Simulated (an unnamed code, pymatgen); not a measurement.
# An unknown phase: cell and symmetry from its lines

Radiation: neutrons of λ = 1.909 Å. One phase. It contains Re, Co and S. Its calculated density is 6.13 g/cm³.

Calculated pattern (pymatgen): kinematic powder neutron diffraction, constant wavelength, bound coherent scattering lengths of natural elements, Lorentz factor 1/(sin² θ cos θ), nuclear scattering alone, no thermal factor. Listed are lines of intensity 0.1 or more between 0° and 75°.

```csv
2θ (°),I
20.551,38.9
28.832,42.2
29.612,44.7
31.380,10.2
37.806,40.4
41.804,2.2
43.133,74.9
43.686,2.3
47.534,39.4
53.190,19.5
57.169,61.1
58.070,72.4
59.725,28.8
61.472,21.8
64.709,7.6
65.484,34.5
68.066,12.1
69.030,12.3
69.291,6.0
69.433,9.2
70.651,0.2
73.083,17.8
73.481,19.7
73.683,100.0
```

**Task.** Index the lines, give the cell and say what the absences tell of the space group.

The lines index on orthorhombic axes, where 1/d² = h²/a² + k²/b² + l²/c². Least squares over the listed lines gives 1/a² = 0.017919, 1/b² = 0.017008 and 1/c² = 0.080271 Å⁻².

| 2θ (°) | 1/d² obs | hkl | 1/d² calc |
| --- | --- | --- | --- |
| 20.551 | 0.03493 | 110 | 0.03493 |
| 28.832 | 0.06803 | 020 | 0.06803 |
| 29.612 | 0.07168 | 200 | 0.07168 |
| 31.380 | 0.08027 | 001 | 0.08027 |
| 37.806 | 0.11520 | 111 | 0.11520 |
| 41.804 | 0.13971 | 220 | 0.13971 |
| 43.133 | 0.14830 | 021 | 0.14830 |
| 43.686 | 0.15194 | 201 | 0.15195 |
| 47.534 | 0.17828 | 310 | 0.17828 |
| 53.190 | 0.21998 | 221 | 0.21998 |
| 57.169 | 0.25126 | 131 | 0.25126 |
| 58.070 | 0.25855 | 311 | 0.25855 |
| 59.725 | 0.27212 | 040 | 0.27213 |
| 61.472 | 0.28670 | 400 | 0.28671 |

(The table shows the first 14 lines; the rest index alike.) Cell: a = 7.4704 Å, b = 7.6678 Å, c = 3.5296 Å; volume 202.2 Å³. The axes may be named in another order, which changes the symbols below.

All indices obey h+k=2n, so the lattice is C-centred (C). The space group sets no further condition on zones or rows. Absences alone leave C222, Cmm2, C2mm, Cm2m and Cmmm; intensities must choose among them.

The cell's mass is ρV/1.6605 = 747 u, which 2 × CoReS4 (373.40 u each) matches.

The structure behind the pattern is CoReS₄ in Cmmm (no. 65):

```csv
site,atom,x,y,z
2c,Re,1/2,0,1/2
2a,Co,0,0,0
4h,S,0.8115,0,1/2
4i,S,1/2,0.2041,0
```

A made-up structure: cell and coordinates come from a PBE relaxation of a made-up starting structure.

Wall times of the underlying runs (CoReS4), all on 4 threads of Intel Xeon at 2.60GHz (Ice Lake), shared host:

| program | run | level | atoms | k-mesh | cutoff | wall time |
| --- | --- | --- | --- | --- | --- | --- |
| pymatgen | neutron powder pattern | – | – | – | – | 1.3 s |
| unnamed code | cell relaxation | PBE, spin-polarised | 6 | 5×5×8 | 420 eV | 51 s |

[Logs are printed without paths, hosts, clocks, repeated set-up lines and the standing remarks that a program may print on its own settings, such as how far it seeks lower states.]

[A formula made up here can match a known compound.]
